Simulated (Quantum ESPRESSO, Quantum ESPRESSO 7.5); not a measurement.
# Re(0001), 4 layers: test of the smearing

Which setting serves for Re(0001), 4 layers? The runs below step through one kind of setting.

Calculated with Quantum ESPRESSO 7.5; plane-wave DFT, PBE, GBRV ultrasoft pseudopotentials.

### 1. Starting point

The cell holds 4 atoms: 4 Re. Its edges and angles: a = 2.760 Å, b = 2.760 Å, c = 22.686 Å, α = 90.0°, β = 90.0°, γ = 60.0°. It derives from Re. Vacuum lies along c.

Coordinates:

```cif
data_structure
_symmetry_space_group_name_H-M 'P 1'
_symmetry_Int_Tables_number 1
_cell_length_a 2.7600
_cell_length_b 2.7600
_cell_length_c 22.6861
_cell_angle_alpha 90.000
_cell_angle_beta 90.000
_cell_angle_gamma 60.000
_cell_volume 149.66
loop_
_atom_site_label
_atom_site_type_symbol
_atom_site_fract_x
_atom_site_fract_y
_atom_site_fract_z
_atom_site_occupancy
Re1 Re 0.66667 0.66667 0.85264 1
Re2 Re 0.00000 0.00000 0.95088 1
Re3 Re 0.66667 0.66667 0.04912 1
Re4 Re 0.00000 0.00000 0.14736 1
```

### 2. Ground state: mv smearing, 0.01 Ry

The first run is the reference of the series.

The input, c0.in:

```
&control
  prefix = 'c0'
  outdir = './out'
  pseudo_dir = './pseudo'
  calculation = 'scf'
  tprnfor = .true.
/
&system
  ibrav = 0
  nat = 4
  ntyp = 1
  ecutwfc = 40
  ecutrho = 200
  occupations = 'smearing'
  smearing = 'mv'
  degauss = 0.01
  assume_isolated = 'esm'
  esm_bc = 'bc1'
/
&electrons
  conv_thr = 1e-07
  mixing_beta = 0.4
  electron_maxstep = 120
  mixing_mode = 'local-TF'
/
ATOMIC_SPECIES
  Re  186.2070  re_pbe_v1.2.uspp.F.UPF
CELL_PARAMETERS angstrom
  2.76000000000000 0.00000000000000 0.00000000000000
  1.38000000000000 2.39023011444505 0.00000000000000
  0.00000000000000 0.00000000000000 22.68610000000000
ATOMIC_POSITIONS crystal
  Re  0.666666666700 0.666666666700 -0.147361159477
  Re  0.000000000000 0.000000000000 -0.049120386492
  Re  0.666666666700 0.666666666700 0.049120386492
  Re  0.000000000000 0.000000000000 0.147361159477
K_POINTS automatic
  12 12 1 0 0 0
```

The run is started by

```
$ OMP_NUM_THREADS=1 mpirun -n 4 pw.x -nk 4 -in c0.in > c0.out
```

Log:

```text
Program PWSCF v.7.5 starts
[citation notice left out]

     Parallel version (MPI & OpenMP), running on       4 processor cores
     Number of MPI processes:                 4
     Threads/MPI process:                     1

     MPI processes distributed on     1 nodes
[...]
Current dimensions of program PWSCF are:
     Max number of different atomic species (ntypx) = 10
     Max number of k-points (npk) =  40000
     Max angular momentum in pseudopotentials (lmaxx) =  4
     Message from routine setup:
     using ibrav=0 with symmetry is DISCOURAGED, use correct ibrav instead

     K-points division:     npool     =       4
     Subspace diagonalization in iterative solution of the eigenvalue problem:
     a serial algorithm will be used

     G-vector sticks info
     --------------------
     sticks:   dense  smooth     PW     G-vecs:    dense   smooth      PW
     Sum         379     301     97                48295    34661    6387

     Using Slab Decomposition

     bravais-lattice index     =            0
     lattice parameter (alat)  =       5.2156  a.u.
     unit-cell volume          =    1009.9625 (a.u.)^3
     number of atoms/cell      =            4
     number of atomic types    =            1
     number of electrons       =        60.00
     number of Kohn-Sham states=           36
     kinetic-energy cutoff     =      40.0000  Ry
     charge density cutoff     =     200.0000  Ry
     scf convergence threshold =      1.0E-07
     mixing beta               =       0.4000
     number of iterations used =            8  local-TF  mixing
     Exchange-correlation= SLA  PW   PBE  PBE
                           (   1   4   3   4   0   0   0)

     Effective Screening Medium Method
     =================================
     Boundary Conditions: Vacuum-Slab-Vacuum
     total charge in unit cell        =   0.0000
     grid points for fit at edges     =        4

     celldm(1)=   5.215644  celldm(2)=   0.000000  celldm(3)=   0.000000
     celldm(4)=   0.000000  celldm(5)=   0.000000  celldm(6)=   0.000000

     crystal axes: (cart. coord. in units of alat)
               a(1) = (   1.000000   0.000000   0.000000 )
               a(2) = (   0.500000   0.866025   0.000000 )
               a(3) = (   0.000000   0.000000   8.219601 )

     reciprocal axes: (cart. coord. in units 2 pi/alat)
               b(1) = (  1.000000 -0.577350  0.000000 )
               b(2) = (  0.000000  1.154701  0.000000 )
               b(3) = (  0.000000  0.000000  0.121660 )

     PseudoPot. # 1 for Re read from file:
     ./pseudo/re_pbe_v1.2.uspp.F.UPF
     Pseudo is Ultrasoft + core correction, Zval = 15.0
     Generated by new atomic code, or converted to UPF format
     Using radial grid of  981 points,  8 beta functions with:
                l(1) =   0
                l(2) =   0
                l(3) =   1
                l(4) =   1
                l(5) =   2
                l(6) =   2
                l(7) =   3
                l(8) =   3
     Q(r) pseudized with  8 coefficients,  rinner =    1.150   1.150   1.150
                                                       1.150   1.150   1.150
                                                       1.150

     atomic species   valence    mass     pseudopotential
     Re               15.00   186.20700     Re( 1.00)

     12 Sym. Ops., with inversion, found ( 6 have fractional translation)

   Cartesian axes

     site n.     atom                  positions (alat units)
         1        Re     tau(   1) = (   1.0000000   0.5773503  -1.2112500  )
         2        Re     tau(   2) = (   0.0000000   0.0000000  -0.4037500  )
         3        Re     tau(   3) = (   1.0000000   0.5773503   0.4037500  )
         4        Re     tau(   4) = (   0.0000000   0.0000000   1.2112500  )

     number of k points=    19  Marzari-Vanderbilt smearing, width (Ry)=  0.0100
                       cart. coord. in units 2pi/alat
        k(    1) = (   0.0000000   0.0000000   0.0000000), wk =   0.0138889
        k(    2) = (   0.0000000   0.0962250   0.0000000), wk =   0.0833333
        k(    3) = (   0.0000000   0.1924501   0.0000000), wk =   0.0833333
        k(    4) = (   0.0000000   0.2886751   0.0000000), wk =   0.0833333
        k(    5) = (   0.0000000   0.3849002   0.0000000), wk =   0.0833333
        k(    6) = (   0.0000000   0.4811252   0.0000000), wk =   0.0833333
        k(    7) = (   0.0000000  -0.5773503   0.0000000), wk =   0.0416667
        k(    8) = (   0.0833333   0.1443376   0.0000000), wk =   0.0833333
        k(    9) = (   0.0833333   0.2405626   0.0000000), wk =   0.1666667
        k(   10) = (   0.0833333   0.3367877   0.0000000), wk =   0.1666667
[...]
k(   19) = (   0.3333333  -0.5773503   0.0000000), wk =   0.0277778

     Dense  grid:    48295 G-vectors     FFT dimensions: (  24,  24, 200)

     Smooth grid:    34661 G-vectors     FFT dimensions: (  24,  24, 180)

     Estimated max dynamical RAM per process >     157.76 MB

     Estimated total dynamical RAM >     595.68 MB

     Initial potential from superposition of free atoms

     starting charge      57.9998, renormalised to      60.0000

     negative rho (up, down):  5.218E-01 0.000E+00
     Starting wfcs are   52 randomized atomic wfcs

     total cpu time spent up to now is        3.2 secs

     per-process dynamical memory:    51.8 Mb

     Self-consistent Calculation

     iteration #  1     ecut=    40.00 Ry     beta= 0.40
     Davidson diagonalization with overlap
     ethr =  1.00E-02,  avg # of iterations =  1.7

     Threshold (ethr) on eigenvalues was too large:
     Diagonalizing with lowered threshold

     Davidson diagonalization with overlap
     ethr =  9.25E-04,  avg # of iterations =  4.4

     negative rho (up, down):  5.243E-01 0.000E+00

     total cpu time spent up to now is        7.5 secs

     total energy              =    -762.57293375 Ry
     estimated scf accuracy    <       0.85965149 Ry

     iteration #  2     ecut=    40.00 Ry     beta= 0.40
[...]
negative rho (up, down):  5.360E-01 0.000E+00

[...]
total energy              =    -762.28128815 Ry
     estimated scf accuracy    <       0.47417490 Ry

     iteration #  3     ecut=    40.00 Ry     beta= 0.40
[...]
negative rho (up, down):  5.342E-01 0.000E+00

[...]
total energy              =    -762.42965591 Ry
     estimated scf accuracy    <       0.05336682 Ry

     iteration #  4     ecut=    40.00 Ry     beta= 0.40
[...]
iteration #  6     ecut=    40.00 Ry     beta= 0.40
[...]
c_bands:  1 eigenvalues not converged
     c_bands:  3 eigenvalues not converged
[...]
negative rho (up, down):  5.361E-01 0.000E+00

[...]
total energy              =    -762.45981029 Ry
     estimated scf accuracy    <       0.00723643 Ry

     iteration #  7     ecut=    40.00 Ry     beta= 0.40
[...]
negative rho (up, down):  5.289E-01 0.000E+00

[...]
total energy              =    -762.45477480 Ry
     estimated scf accuracy    <       0.01207980 Ry

     iteration #  8     ecut=    40.00 Ry     beta= 0.40
[...]
negative rho (up, down):  5.284E-01 0.000E+00

[...]
total energy              =    -762.45711180 Ry
     estimated scf accuracy    <       0.00020477 Ry

     iteration #  9     ecut=    40.00 Ry     beta= 0.40
[...]
negative rho (up, down):  5.303E-01 0.000E+00

[...]
total energy              =    -762.45682058 Ry
     estimated scf accuracy    <       0.00131572 Ry

     iteration # 10     ecut=    40.00 Ry     beta= 0.40
[...]
negative rho (up, down):  5.298E-01 0.000E+00

[...]
total energy              =    -762.45763572 Ry
     estimated scf accuracy    <       0.00028239 Ry

     iteration # 11     ecut=    40.00 Ry     beta= 0.40
[...]
negative rho (up, down):  5.297E-01 0.000E+00

[...]
total energy              =    -762.45771148 Ry
     estimated scf accuracy    <       0.00024783 Ry

     iteration # 12     ecut=    40.00 Ry     beta= 0.40
[...]
negative rho (up, down):  5.293E-01 0.000E+00

[...]
total energy              =    -762.45771110 Ry
     estimated scf accuracy    <       0.00020203 Ry

     iteration # 13     ecut=    40.00 Ry     beta= 0.40
[...]
negative rho (up, down):  5.292E-01 0.000E+00

[...]
total energy              =    -762.45770301 Ry
     estimated scf accuracy    <       0.00004474 Ry

     iteration # 14     ecut=    40.00 Ry     beta= 0.40
[...]
negative rho (up, down):  5.291E-01 0.000E+00

[...]
total energy              =    -762.45760957 Ry
     estimated scf accuracy    <       0.00001618 Ry

     iteration # 15     ecut=    40.00 Ry     beta= 0.40
[...]
negative rho (up, down):  5.291E-01 0.000E+00

[...]
total energy              =    -762.45764346 Ry
     estimated scf accuracy    <       0.00000171 Ry

     iteration # 16     ecut=    40.00 Ry     beta= 0.40
[...]
negative rho (up, down):  5.291E-01 0.000E+00

[...]
total energy              =    -762.45763638 Ry
     estimated scf accuracy    <       0.00000049 Ry

     iteration # 17     ecut=    40.00 Ry     beta= 0.40
[...]
negative rho (up, down):  5.293E-01 0.000E+00

[...]
total energy              =    -762.45758329 Ry
     estimated scf accuracy    <       0.00000114 Ry

     iteration # 18     ecut=    40.00 Ry     beta= 0.40
[...]
negative rho (up, down):  5.293E-01 0.000E+00

[...]
total energy              =    -762.45757572 Ry
     estimated scf accuracy    <       0.00000057 Ry

     iteration # 19     ecut=    40.00 Ry     beta= 0.40
[...]
negative rho (up, down):  5.293E-01 0.000E+00

[...]
total energy              =    -762.45757362 Ry
     estimated scf accuracy    <       0.00000011 Ry

     iteration # 20     ecut=    40.00 Ry     beta= 0.40
[...]
negative rho (up, down):  5.293E-01 0.000E+00

[...]
End of self-consistent calculation

          k = 0.0000 0.0000 0.0000 (  4287 PWs)   bands (ev):

   -84.9939 -84.9545 -84.9146 -84.8923 -47.3608 -47.0644 -46.6818 -46.3795
   -46.3795 -46.3522 -46.3046 -46.3046 -46.2179 -46.2179 -46.2049 -46.2049
   -14.4015 -12.9902 -11.7608 -11.6016  -7.2419  -7.0190  -6.7996  -6.7665
    -6.7665  -6.6182  -6.6182  -6.1366  -6.1366  -5.9111  -5.9111  -5.4485
    -4.5259  -4.2849  -4.2849  -3.1545

          k = 0.0000 0.0962 0.0000 (  4297 PWs)   bands (ev):

   -84.9875 -84.9491 -84.9102 -84.8889 -47.3393 -47.0572 -46.6937 -46.4369
   -46.3979 -46.3780 -46.3513 -46.3196 -46.2667 -46.2588 -46.2311 -46.2162
   -14.1224 -12.7182 -11.4677 -11.3219  -7.4095  -7.3296  -7.1607  -6.8473
    -6.5383  -6.4846  -6.4122  -6.2773  -6.1586  -5.9159  -5.6860  -5.4603
    -5.1300  -4.4203  -4.3636  -3.2476

          k = 0.0000 0.1925 0.0000 (  4325 PWs)   bands (ev):

   -84.9698 -84.9341 -84.8984 -84.8796 -47.2797 -47.0456 -46.7523 -46.5851
   -46.4965 -46.4515 -46.4474 -46.4295 -46.3607 -46.3213 -46.2672 -46.2475
   -13.3545 -12.0051 -10.7067 -10.6114  -8.1319  -7.7805  -7.6786  -7.1222
    -7.0124  -6.3666  -6.3154  -5.9370  -5.9300  -5.9226  -5.4678  -5.3555
    -5.0695  -4.4821  -4.3782  -3.4066

          k = 0.0000 0.2887 0.0000 (  4317 PWs)   bands (ev):

   -84.9447 -84.9135 -84.8826 -84.8677 -47.1999 -47.0731 -46.8976 -46.7664
   -46.6678 -46.6403 -46.5164 -46.5127 -46.4166 -46.3705 -46.3165 -46.2907
   -12.3369 -11.2346 -10.0627 -10.0467  -8.7418  -8.2779  -8.0784  -7.4473
    -7.0920  -6.6872  -6.3713  -6.2617  -5.9053  -5.2889  -4.7937  -4.5689
    -4.1436  -4.0892  -3.6802  -3.2488

          k = 0.0000 0.3849 0.0000 (  4331 PWs)   bands (ev):

   -84.9180 -84.8924 -84.8671 -84.8572 -47.1896 -47.1744 -47.0400 -46.9510
   -46.8313 -46.7233 -46.5760 -46.5438 -46.4722 -46.4261 -46.3658 -46.3344
   -11.5356 -10.9597 -10.2473 -10.1110  -9.1282  -8.7348  -8.4383  -6.9780
    -6.6430  -6.5166  -6.2202  -5.9462  -5.5072  -5.1215  -3.7388  -3.5988
    -3.5581  -2.8119  -2.4930  -2.3538

          k = 0.0000 0.4811 0.0000 (  4339 PWs)   bands (ev):

   -84.8966 -84.8768 -84.8564 -84.8510 -47.3175 -47.2758 -47.1189 -47.0804
   -46.8627 -46.7141 -46.6213 -46.5597 -46.5124 -46.4840 -46.4017 -46.3665
   -11.2897 -11.0801 -10.6236 -10.2313  -9.4130  -9.1285  -8.5689  -7.1395
    -6.4690  -6.1543  -5.8077  -5.1932  -4.7835  -3.9791  -3.4339  -2.8422
    -2.1696  -1.7172  -1.5425  -1.2198

[...]
the Fermi energy is    -5.1212 ev

!    total energy              =    -762.45756487 Ry
     estimated scf accuracy    <       0.00000002 Ry
     smearing contrib. (-TS)   =       0.00059173 Ry
     internal energy E=F+TS    =    -762.45815660 Ry

     The total energy is F=E-TS. E is the sum of the following terms:
     one-electron contribution =   10510.25823474 Ry
     hartree contribution      =   -5278.71527642 Ry
     xc contribution           =    -210.05432781 Ry
     ewald contribution        =   -5783.94678711 Ry

     convergence has been achieved in  20 iterations

     negative rho (up, down):  5.293E-01 0.000E+00

     Forces acting on atoms (cartesian axes, Ry/au):

     atom    1 type  1   force =     0.00000000    0.00000000    0.03894836
     atom    2 type  1   force =     0.00000000    0.00000000   -0.05959068
     atom    3 type  1   force =     0.00000000    0.00000000    0.05959068
     atom    4 type  1   force =     0.00000000    0.00000000   -0.03894836

     Total force =     0.100678     Total SCF correction =     0.000711

[...]
=------------------------------------------------------------------------------=
   JOB DONE.
=------------------------------------------------------------------------------=
[...]
```

The job ended after 68 s (4 MPI ranks of Intel Xeon 6975P-C (Granite Rapids), shared host; peak memory 0.69 GiB).

Numbers from this step:

| Quantity | Value |
| --- | --- |
| free energy | -10373.7636 eV |
| Fermi energy | -5.121 eV |
| vacuum line at the lower end of the cell, over the Fermi level | 5.121 eV |
| vacuum line at the upper end of the cell, over the Fermi level | 5.121 eV |

The potential energy, planar mean oscillates, so the rows of the table below give means over windows of 1 Å about each position, cut where the curve ends. Its maxima inside the range that stand out by 2 % of the span (Å: eV): -2.3: -2.07, 0.0: -2.22, 2.3: -2.07. Its minima: -3.2: -14.4, -1.2: -14.6, 1.2: -14.6, 3.2: -14.4.

Electrostatic potential energy of an electron; zero at the Fermi level. Potential energy, planar mean against z; means over each step:

| z (Å) | potential energy, planar mean (eV) |
| --- | --- |
| -11 | 5.12 |
| -10 | 5.12 |
| -9 | 5.12 |
| -8 | 5.12 |
| -7 | 5.11 |
| -6 | 5.00 |
| -5 | 3.57 |
| -4 | -7.89 |
| -3 | -12.1 |
| -2 | -6.11 |
| -1 | -13.8 |
| 0 | -5.23 |
| 1 | -13.8 |
| 2 | -6.11 |
| 3 | -12.1 |
| 4 | -7.89 |
| 5 | 3.57 |
| 6 | 5.00 |
| 7 | 5.11 |
| 8 | 5.12 |
| 9 | 5.12 |
| 10 | 5.12 |
| 11 | 5.12 |

The program's own clock; routines nest. Time by routine:

| routine | wall time (s) | calls |
| --- | --- | --- |
| PWSCF | 66.81 | 1 |
| electrons | 63.04 | 1 |
| c_bands | 43.77 | 21 |
| cegterg | 34.59 | 105 |
| h_psi | 25.6 | 776 |
| vloc_psi | 20.5 | 776 |
| fftw | 20.36 | 29776 |
| sum_band | 9.13 | 21 |
| mix_rho | 5.4 | 21 |
| newd | 3.9 | 21 |
| calbec | 3.43 | 901 |
| ffts | 3.11 | 2379 |
| init_run | 2.87 | 1 |
| h_psi:calbec | 2.63 | 776 |

The vacuum levels are read from the outermost 0.7 Å of the cell on either side.

The run needed 20 iterations to bring the estimated error under 1e-07 Ry; the largest force on any atom, held or free, is 1.53 eV/Å, so this geometry is far from relaxed and its levels are not those of the real material.

Inside the slab this potential holds the local part of the pseudopotentials, which can be repulsive at the nuclei; only its value in the vacuum has a meaning of its own.

### 3. SCF with pw.x: mv smearing, 0.02 Ry

c1.in, as its differences from the input of step 2:

```diff
@@ -1,3 +1,3 @@
 &control
-  prefix = 'c0'
+  prefix = 'c1'
   outdir = './out'
@@ -15,3 +15,3 @@
   smearing = 'mv'
-  degauss = 0.01
+  degauss = 0.02
   assume_isolated = 'esm'
```

The run is started by

```
$ OMP_NUM_THREADS=1 mpirun -n 4 pw.x -nk 4 -in c1.in > c1.out
```

Log:

```text
[banner, memory and clock lines left out]
Program PWSCF v.7.5 starts
[...]
Message from routine setup:
[...]
number of electrons       =        60.00
     number of Kohn-Sham states=           36
     kinetic-energy cutoff     =      40.0000  Ry
     charge density cutoff     =     200.0000  Ry
[...]
number of k points=    19  Marzari-Vanderbilt smearing, width (Ry)=  0.0200
[...]
Dense  grid:    48295 G-vectors     FFT dimensions: (  24,  24, 200)
[...]
negative rho (up, down):  5.218E-01 0.000E+00
     Starting wfcs are   52 randomized atomic wfcs
[...]
negative rho (up, down):  5.243E-01 0.000E+00
[...]
estimated scf accuracy    <       0.85349692 Ry
[...]
negative rho (up, down):  5.364E-01 0.000E+00
[...]
estimated scf accuracy    <       0.47185801 Ry
[...]
negative rho (up, down):  5.355E-01 0.000E+00
[...]
estimated scf accuracy    <       0.04080613 Ry
[...]
negative rho (up, down):  5.364E-01 0.000E+00
[...]
estimated scf accuracy    <       0.01981977 Ry
[...]
negative rho (up, down):  5.344E-01 0.000E+00
[...]
estimated scf accuracy    <       0.00753847 Ry
[...]
negative rho (up, down):  5.308E-01 0.000E+00
[...]
estimated scf accuracy    <       0.00162955 Ry
[...]
negative rho (up, down):  5.310E-01 0.000E+00
[...]
estimated scf accuracy    <       0.00178475 Ry
[...]
negative rho (up, down):  5.303E-01 0.000E+00
[...]
estimated scf accuracy    <       0.00072451 Ry
[...]
negative rho (up, down):  5.296E-01 0.000E+00
[...]
estimated scf accuracy    <       0.00013883 Ry
[...]
negative rho (up, down):  5.294E-01 0.000E+00
[...]
estimated scf accuracy    <       0.00003881 Ry
[...]
negative rho (up, down):  5.293E-01 0.000E+00
[...]
estimated scf accuracy    <       0.00008150 Ry
[...]
negative rho (up, down):  5.292E-01 0.000E+00
[...]
estimated scf accuracy    <       0.00002525 Ry
[...]
negative rho (up, down):  5.292E-01 0.000E+00
[...]
estimated scf accuracy    <       0.00000311 Ry
[...]
negative rho (up, down):  5.294E-01 0.000E+00
[...]
estimated scf accuracy    <       0.00000236 Ry
[...]
negative rho (up, down):  5.294E-01 0.000E+00
[...]
estimated scf accuracy    <       0.00000273 Ry
[...]
negative rho (up, down):  5.293E-01 0.000E+00
[...]
estimated scf accuracy    <       0.00000242 Ry
[...]
negative rho (up, down):  5.293E-01 0.000E+00
[...]
estimated scf accuracy    <       0.00000025 Ry
[...]
negative rho (up, down):  5.294E-01 0.000E+00
[...]
the Fermi energy is    -5.1048 ev
!    total energy              =    -762.45681993 Ry
     estimated scf accuracy    <       0.00000006 Ry
     smearing contrib. (-TS)   =       0.00178030 Ry
     internal energy E=F+TS    =    -762.45860023 Ry
[...]
one-electron contribution =   10510.38327022 Ry
     hartree contribution      =   -5278.84306296 Ry
     xc contribution           =    -210.05202038 Ry
     ewald contribution        =   -5783.94678711 Ry
     convergence has been achieved in  18 iterations
     negative rho (up, down):  5.294E-01 0.000E+00
[...]
Total force =     0.097509     Total SCF correction =     0.001744
[...]
```

It took 58 s on 4 MPI ranks; peak memory 0.72 GiB; 3.9 min of CPU time.

Numbers from this step:

```
free energy                                                    : -10373.7535 eV
Fermi energy                                                   : -5.105 eV
vacuum line at the lower end of the cell, over the Fermi level : 5.105 eV
vacuum line at the upper end of the cell, over the Fermi level : 5.105 eV
```

The program's own clock; routines nest. Time by routine:

| routine | wall time (s) | calls |
| --- | --- | --- |
| PWSCF | 57.48 | 1 |
| electrons | 53.69 | 1 |
| c_bands | 36.84 | 19 |
| cegterg | 27.84 | 95 |
| h_psi | 20.1 | 710 |
| vloc_psi | 15.51 | 710 |
| fftw | 14.93 | 25904 |
| sum_band | 7.99 | 19 |
| mix_rho | 4.59 | 19 |
| newd | 3.54 | 19 |
| calbec | 3.09 | 825 |
| init_run | 3.05 | 1 |
| ffts | 2.69 | 2093 |
| h_psi:calbec | 2.37 | 710 |

Counted from each run's own zero (the Fermi level), the vacuum level differs from the first run's by -16 meV.

[end of part 1 of 3]

[Logs are printed without paths, hosts, clocks, repeated set-up lines and the standing remarks that a program may print on its own settings, such as how far it seeks lower states.]

[Hosts, paths, dates, database ids (printed as entryN), source tags and the programs' standing remarks are cut or masked in the printed files.]

[Maps of the electrostatic potential energy from the unnamed code leave out the sawtooth potential of an applied field or a dipole correction, so their vacuum need not be flat; planar profiles and work functions include it.]
